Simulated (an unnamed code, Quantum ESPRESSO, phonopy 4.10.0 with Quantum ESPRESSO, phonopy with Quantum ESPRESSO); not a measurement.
# LaNb (Pm-3m): converging finite-displacement phonons, part 2 of 2

Wanted: convergence of finite-displacement phonons of LaNb (Pm-3m).

Quantum ESPRESSO 7.5; DFT PBE, scalar-relativistic, plane waves, PseudoDojo norm-conserving pseudopotentials (first level; the others are named where they enter).

So far, highest optical zone-centre mode (no LO-TO term) (cm⁻¹): step 5 (force constants by phonopy, k mesh 16×16×16) 131; step 7 (k-mesh 4×4×4) 156.

The structure was built from a prototype and need not be the compound's stable phase.

**10. From forces to phonons, k mesh 6×6×6**

The input, phonons.py:

```python
import numpy as np
import phonopy

ph = phonopy.load('phonopy_disp.yaml', produce_fc=False, is_nac=False)
f = np.load('forces.npy')
ph.forces = f - f.mean(axis=1, keepdims=True)
ph.produce_force_constants()
ph.symmetrize_force_constants()
ph.run_qpoints([[0, 0, 0]])
print('THz', np.round(ph.qpoints.frequencies[0], 3))
ph.set_irreps([0, 0, 0], degeneracy_tolerance=0.05)
ph.show_irreps()
```

Started as:

```bash
> python phonons.py
```

Log:

```text
THz [-0.    -0.     0.     3.921  3.921  3.921]

-------------------------------
  Irreducible representations
-------------------------------
q-point: [0. 0. 0.]
Point group: m-3m
Point group at q-point: m-3m

Original rotation matrices:

     1         2         3         4         5         6
 --------  --------  --------  --------  --------  --------
  1  0  0  -1  0  0   0 -1  0   0  1  0  -1  0  0   1  0  0
  0  1  0   0 -1  0   1  0  0  -1  0  0   0 -1  0   0  1  0
  0  0  1   0  0 -1   0  0  1   0  0 -1   0  0  1   0  0 -1

     7         8         9        10        11        12
 --------  --------  --------  --------  --------  --------
[...]
13        14        15        16        17        18
 --------  --------  --------  --------  --------  --------
[...]
37        38        39        40        41        42
[...]
43        44        45        46        47        48
[...]
Transformation matrix:

 1.000  0.000  0.000
 0.000  1.000  0.000
 0.000  0.000  1.000

[...]
C4        S4       C4^2       sgh       C2        sgd
[...]
C4^2       sgh       C2        sgd       C3        S6
[...]
C2        sgd       C3        S6        C4        S4
[...]
C3        S6        C2        sgd       C3        S6
[...]
C4        S4        C3        S6        C4        S4
[...]
C3        S6        C2        sgd       C3        S6
 --------  --------  --------  --------  --------  --------
[...]
C2        sgd       C3        S6        C4        S4
 --------  --------  --------  --------  --------  --------
[...]
0  0 -1   0  0  1   0  0 -1   0  0  1   0  0 -1   0  0  1
  0 -1  0   0  1  0  -1  0  0   1  0  0   0  1  0   0 -1  0

Character table:

  1 (  -0.000): T1u
    ( 3,   0.0) ( 3, 180.0) ( 1,   0.0) ( 1, 180.0) ( 1, 180.0) ( 1,   0.0)
    ( 1,   0.0) ( 1, 180.0) ( 1, 180.0) ( 1,   0.0) ( 1, 180.0) ( 1,   0.0)
    ( 1, 180.0) ( 1,   0.0) ( 1, 180.0) ( 1,   0.0) ( 0,   0.0) ( 0,   0.0)
[...]
4 (   3.921): T1u
[...]
( 0,   0.0) ( 0,   0.0) ( 1, 180.0) ( 1,   0.0) ( 0,   0.0) ( 0,   0.0)
    ( 1, 180.0) ( 1,   0.0) ( 0,   0.0) ( 0,   0.0) ( 1,   0.0) ( 1, 180.0)
```

The highest optical mode goes from 131.4 cm⁻¹ in the first run to 130.8 cm⁻¹ in the same cell.

**11. Side by side: Quantum ESPRESSO PBE PseudoDojo 100 (own cell), k 16x16x16 and Quantum ESPRESSO PBE PseudoDojo 100, k 6x6x6**

Modes are paired by rank here, not by symmetry.

Numbers from this step:

```yaml
root_mean_square_difference: 0.64 cm⁻¹
largest_difference: 0.64 cm⁻¹
```

Mode numbers are those of the first run; the acoustic modes at Γ are left out. Frequencies side by side, by row:

| q (reciprocal lattice) | mode | Quantum ESPRESSO PBE PseudoDojo 100 (own cell), k 16x16x16 (cm⁻¹) | Quantum ESPRESSO PBE PseudoDojo 100, k 6x6x6 (cm⁻¹) |
| --- | --- | --- | --- |
| 0 0 0 | 4 | 131.4 | 130.8 |
| 0 0 0 | 5 | 131.4 | 130.8 |
| 0 0 0 | 6 | 131.4 | 130.8 |

The largest difference on the solved modes is 0.64 cm⁻¹, 0.49 % of the first level's highest frequency.

**12. Forces on displaced atoms, k mesh 9×9×9**

The input, forces.py:

```python
import os
import numpy as np
from ase.io import read, write
from ase.calculators.espresso import Espresso, EspressoProfile
from glob import glob

def calculator(label):
    return Espresso(profile=EspressoProfile(command='mpirun -n 4 pw.x -nk 4', pseudo_dir=os.path.abspath('pseudo')), directory=label,
                    pseudopotentials={'La': 'La.upf', 'Nb': 'Nb.upf'}, kpts=(9, 9, 9),
                    input_data=dict(ecutwfc=100.0, ecutrho=400.0, occupations='smearing', smearing='fd', degauss=0.00735, conv_thr=1e-10,
                                    mixing_beta=0.7, electron_maxstep=200, tprnfor=True, tstress=False, disk_io='none'))

forces = []
for name in sorted(glob('POSCAR-*')):
    atoms = read(name, format='vasp')
    atoms.calc = calculator(name.replace('POSCAR', 'disp'))
    forces.append(atoms.get_forces())
    print(name, 'energy', round(atoms.get_potential_energy(), 6), 'eV  largest force', round(float(abs(forces[-1]).max()), 5), 'eV/A', flush=True)
np.save('forces.npy', np.array(forces))
```

The input, POSCAR:

```
La Nb
 1.0000000000000000
     3.6881899000000007    0.0000000000000000    0.0000000000000000
     0.0000000000000000    3.6881899000000007    0.0000000000000000
     0.0000000000000000    0.0000000000000000    3.6881899000000007
 La  Nb 
   1   1
Direct
  0.0000000000000000  0.0000000000000000  0.0000000000000000
  0.5000000000000000  0.5000000000000000  0.5000000000000000
```

The input, displace.py:

```python
import phonopy
from phonopy.interface.calculator import read_crystal_structure, write_supercells_with_displacements

cell, info = read_crystal_structure('POSCAR', interface_mode='vasp')
ph = phonopy.Phonopy(cell, supercell_matrix=[1, 1, 1], primitive_matrix='P')
ph.generate_displacements(distance=0.02)
write_supercells_with_displacements('vasp', ph.supercell, ph.supercells_with_displacements)
ph.save('phonopy_disp.yaml')
print(len(ph.supercells_with_displacements), 'displaced supercells of', len(ph.supercell), 'atoms')
```

Started as:

```bash
> python displace.py
> python forces.py
```

Log:

```text
POSCAR-001 energy -2648.900078 eV  largest force 0.07013 eV/A
POSCAR-002 energy -2648.900078 eV  largest force 0.07013 eV/A
```

The largest force component is 0.070 eV/Å.

**13. Force constants by phonopy, k mesh 9×9×9**

phonons.py is that of step 10.

Started as:

```bash
> python phonons.py
```

Log:

```text
THz [-0.    -0.    -0.     3.924  3.924  3.924]

-------------------------------
  Irreducible representations
-------------------------------
q-point: [0. 0. 0.]
Point group: m-3m
Point group at q-point: m-3m

Original rotation matrices:

     1         2         3         4         5         6
 --------  --------  --------  --------  --------  --------
  1  0  0  -1  0  0   0 -1  0   0  1  0  -1  0  0   1  0  0
  0  1  0   0 -1  0   1  0  0  -1  0  0   0 -1  0   0  1  0
  0  0  1   0  0 -1   0  0  1   0  0 -1   0  0  1   0  0 -1

     7         8         9        10        11        12
 --------  --------  --------  --------  --------  --------
[...]
13        14        15        16        17        18
 --------  --------  --------  --------  --------  --------
[...]
37        38        39        40        41        42
[...]
43        44        45        46        47        48
[...]
Transformation matrix:

 1.000  0.000  0.000
 0.000  1.000  0.000
 0.000  0.000  1.000

[...]
C4        S4       C4^2       sgh       C2        sgd
[...]
C4^2       sgh       C2        sgd       C3        S6
[...]
C2        sgd       C3        S6        C4        S4
[...]
C3        S6        C2        sgd       C3        S6
[...]
C4        S4        C3        S6        C4        S4
[...]
C3        S6        C2        sgd       C3        S6
 --------  --------  --------  --------  --------  --------
[...]
C2        sgd       C3        S6        C4        S4
 --------  --------  --------  --------  --------  --------
[...]
0  0 -1   0  0  1   0  0 -1   0  0  1   0  0 -1   0  0  1
  0 -1  0   0  1  0  -1  0  0   1  0  0   0  1  0   0 -1  0

Character table:

  1 (  -0.000): T1u
    ( 3,   0.0) ( 3, 180.0) ( 1,   0.0) ( 1, 180.0) ( 1, 180.0) ( 1,   0.0)
    ( 1,   0.0) ( 1, 180.0) ( 1, 180.0) ( 1,   0.0) ( 1, 180.0) ( 1,   0.0)
    ( 1, 180.0) ( 1,   0.0) ( 1, 180.0) ( 1,   0.0) ( 0,   0.0) ( 0,   0.0)
[...]
4 (   3.924): T1u
[...]
( 0,   0.0) ( 0,   0.0) ( 1, 180.0) ( 1,   0.0) ( 0,   0.0) ( 0,   0.0)
    ( 1, 180.0) ( 1,   0.0) ( 0,   0.0) ( 0,   0.0) ( 1,   0.0) ( 1, 180.0)
```

The highest optical mode goes from 131.4 cm⁻¹ in the first run to 130.9 cm⁻¹ in the same cell.

**14. The two compared: Quantum ESPRESSO PBE PseudoDojo 100 (own cell), k 16x16x16 and Quantum ESPRESSO PBE PseudoDojo 100, k 9x9x9**

Modes are paired by rank here, not by symmetry.

Worked out from the results:

* root-mean-square difference: 0.55 cm⁻¹
* largest difference: 0.55 cm⁻¹

Mode numbers are those of the first run; the acoustic modes at Γ are left out. Frequencies side by side, by row:

| q (reciprocal lattice) | mode | Quantum ESPRESSO PBE PseudoDojo 100 (own cell), k 16x16x16 (cm⁻¹) | Quantum ESPRESSO PBE PseudoDojo 100, k 9x9x9 (cm⁻¹) |
| --- | --- | --- | --- |
| 0 0 0 | 4 | 131.4 | 130.9 |
| 0 0 0 | 5 | 131.4 | 130.9 |
| 0 0 0 | 6 | 131.4 | 130.9 |

The largest difference on the solved modes is 0.55 cm⁻¹, 0.42 % of the first level's highest frequency.

**15. Forces on displaced atoms, k mesh 12×12×12**

forces.py, as its differences from that of step 12:

```diff
@@ -8,3 +8,3 @@
     return Espresso(profile=EspressoProfile(command='mpirun -n 4 pw.x -nk 4', pseudo_dir=os.path.abspath('pseudo')), directory=label,
-                    pseudopotentials={'La': 'La.upf', 'Nb': 'Nb.upf'}, kpts=(9, 9, 9),
+                    pseudopotentials={'La': 'La.upf', 'Nb': 'Nb.upf'}, kpts=(12, 12, 12),
                     input_data=dict(ecutwfc=100.0, ecutrho=400.0, occupations='smearing', smearing='fd', degauss=0.00735, conv_thr=1e-10,
```

POSCAR is that of step 12.

displace.py is that of step 12.

Started as:

```bash
> python displace.py
> python forces.py
```

Log:

```text
POSCAR-001 energy -2648.897584 eV  largest force 0.0706 eV/A
POSCAR-002 energy -2648.897584 eV  largest force 0.07061 eV/A
```

The largest force component is 0.071 eV/Å.

**16. Force constants by phonopy, k mesh 12×12×12**

phonons.py is that of step 13.

Started as:

```bash
> python phonons.py
```

Log:

```text
THz [-0.    -0.    -0.     3.937  3.937  3.937]

-------------------------------
  Irreducible representations
-------------------------------
q-point: [0. 0. 0.]
Point group: m-3m
Point group at q-point: m-3m

Original rotation matrices:

     1         2         3         4         5         6
 --------  --------  --------  --------  --------  --------
  1  0  0  -1  0  0   0 -1  0   0  1  0  -1  0  0   1  0  0
  0  1  0   0 -1  0   1  0  0  -1  0  0   0 -1  0   0  1  0
  0  0  1   0  0 -1   0  0  1   0  0 -1   0  0  1   0  0 -1

     7         8         9        10        11        12
 --------  --------  --------  --------  --------  --------
[...]
13        14        15        16        17        18
 --------  --------  --------  --------  --------  --------
[...]
37        38        39        40        41        42
[...]
43        44        45        46        47        48
[...]
Transformation matrix:

 1.000  0.000  0.000
 0.000  1.000  0.000
 0.000  0.000  1.000

[...]
C4        S4       C4^2       sgh       C2        sgd
[...]
C4^2       sgh       C2        sgd       C3        S6
[...]
C2        sgd       C3        S6        C4        S4
[...]
C3        S6        C2        sgd       C3        S6
[...]
C4        S4        C3        S6        C4        S4
[...]
C3        S6        C2        sgd       C3        S6
 --------  --------  --------  --------  --------  --------
[...]
C2        sgd       C3        S6        C4        S4
 --------  --------  --------  --------  --------  --------
[...]
0  0 -1   0  0  1   0  0 -1   0  0  1   0  0 -1   0  0  1
  0 -1  0   0  1  0  -1  0  0   1  0  0   0  1  0   0 -1  0

Character table:

  1 (  -0.000): T1u
    ( 3,   0.0) ( 3, 180.0) ( 1,   0.0) ( 1, 180.0) ( 1, 180.0) ( 1,   0.0)
    ( 1,   0.0) ( 1, 180.0) ( 1, 180.0) ( 1,   0.0) ( 1, 180.0) ( 1,   0.0)
    ( 1, 180.0) ( 1,   0.0) ( 1, 180.0) ( 1,   0.0) ( 0,   0.0) ( 0,   0.0)
[...]
4 (   3.937): T1u
[...]
( 0,   0.0) ( 0,   0.0) ( 1, 180.0) ( 1,   0.0) ( 0,   0.0) ( 0,   0.0)
    ( 1, 180.0) ( 1,   0.0) ( 0,   0.0) ( 0,   0.0) ( 1,   0.0) ( 1, 180.0)
```

The highest optical mode goes from 131.4 cm⁻¹ in the first run to 131.3 cm⁻¹ in the same cell.

**17. The two compared: Quantum ESPRESSO PBE PseudoDojo 100 (own cell), k 16x16x16 and Quantum ESPRESSO PBE PseudoDojo 100, k 12x12x12**

Modes are paired by rank here, not by symmetry.

Worked out from the results:

| Item | Value |
| --- | --- |
| root-mean-square difference | 0.11 cm⁻¹ |
| largest difference | 0.11 cm⁻¹ |

Mode numbers are those of the first run; the acoustic modes at Γ are left out. Frequencies side by side, by row:

| q (reciprocal lattice) | mode | Quantum ESPRESSO PBE PseudoDojo 100 (own cell), k 16x16x16 (cm⁻¹) | Quantum ESPRESSO PBE PseudoDojo 100, k 12x12x12 (cm⁻¹) |
| --- | --- | --- | --- |
| 0 0 0 | 4 | 131.4 | 131.3 |
| 0 0 0 | 5 | 131.4 | 131.3 |
| 0 0 0 | 6 | 131.4 | 131.3 |

The largest difference on the solved modes is 0.11 cm⁻¹, 0.084 % of the first level's highest frequency.

**18. The ladder**

Results are set side by side.

Optical modes at the zone centre, no LO-TO term. Levels:

| level | volume (Å³/atom) | highest (cm⁻¹) | median (cm⁻¹) | lowest optical (cm⁻¹) | imaginary modes |
| --- | --- | --- | --- | --- | --- |
| Quantum ESPRESSO PBE PseudoDojo 100 (own cell), k 16x16x16 | 25.09 | 131.4 | 131.4 | 131.4 | 0 |
| Quantum ESPRESSO PBE PseudoDojo 100, k 4x4x4 | 25.09 | 156.1 | 156.1 | 156.1 | 0 |
| Quantum ESPRESSO PBE PseudoDojo 100, k 6x6x6 | 25.09 | 130.8 | 130.8 | 130.8 | 0 |
| Quantum ESPRESSO PBE PseudoDojo 100, k 9x9x9 | 25.09 | 130.9 | 130.9 | 130.9 | 0 |
| Quantum ESPRESSO PBE PseudoDojo 100, k 12x12x12 | 25.09 | 131.3 | 131.3 | 131.3 | 0 |

The highest mode spans 130.8 to 156.1 cm⁻¹ over the rows.

**19. Outcome**

```json
{
  "space group after relaxation": "Pm-3m",
  "highest and lowest optical mode, Quantum ESPRESSO PBE PseudoDojo 100 (own cell), k 16x16x16": "131 and 131 cm⁻¹",
  "highest and lowest optical mode, Quantum ESPRESSO PBE PseudoDojo 100, k 4x4x4": "156 and 156 cm⁻¹",
  "highest and lowest optical mode, Quantum ESPRESSO PBE PseudoDojo 100, k 6x6x6": "131 and 131 cm⁻¹",
  "highest and lowest optical mode, Quantum ESPRESSO PBE PseudoDojo 100, k 9x9x9": "131 and 131 cm⁻¹",
  "highest and lowest optical mode, Quantum ESPRESSO PBE PseudoDojo 100, k 12x12x12": "131 and 131 cm⁻¹",
  "highest optical zone-centre mode (no LO-TO term) (first level)": "131.4 cm⁻¹"
}
```

**Reading.** Of the settings tried, k 6x6x6, k 9x9x9 and k 12x12x12 hold all modes within 1 cm⁻¹ of the first run, whose highest mode lies at 131 cm⁻¹. With Quantum ESPRESSO PBE the optical modes of LaNb at the zone centre lie at 131 cm⁻¹, so it is stable at Γ. No row of the table has an imaginary mode at the zone centre; other wavevectors were not solved. Against the first run, k 12x12x12 comes nearest (0.1 cm⁻¹ at most) and k 4x4x4 is farthest (24.7 cm⁻¹). The first run is the reference of this series, not a converged limit; all members share its relaxed cell. These are harmonic frequencies at zero temperature: anharmonic shifts and linewidths and thermal expansion are left out. Spin-orbit coupling is left out, which can matter for the heavy elements here. In a metal the frequencies hang on the k mesh and the smearing, most of all near Kohn anomalies. The structure is a hypothetical one, built on a prototype.

[Host names and launcher messages were left out of these logs when they were recorded.]

[Logs are printed without paths, hosts, clocks, repeated set-up lines and the standing remarks that a program may print on its own settings, such as how far it seeks lower states.]

[Hosts, paths, dates, database ids (printed as entryN), source tags and the programs' standing remarks are cut or masked in the printed files.]
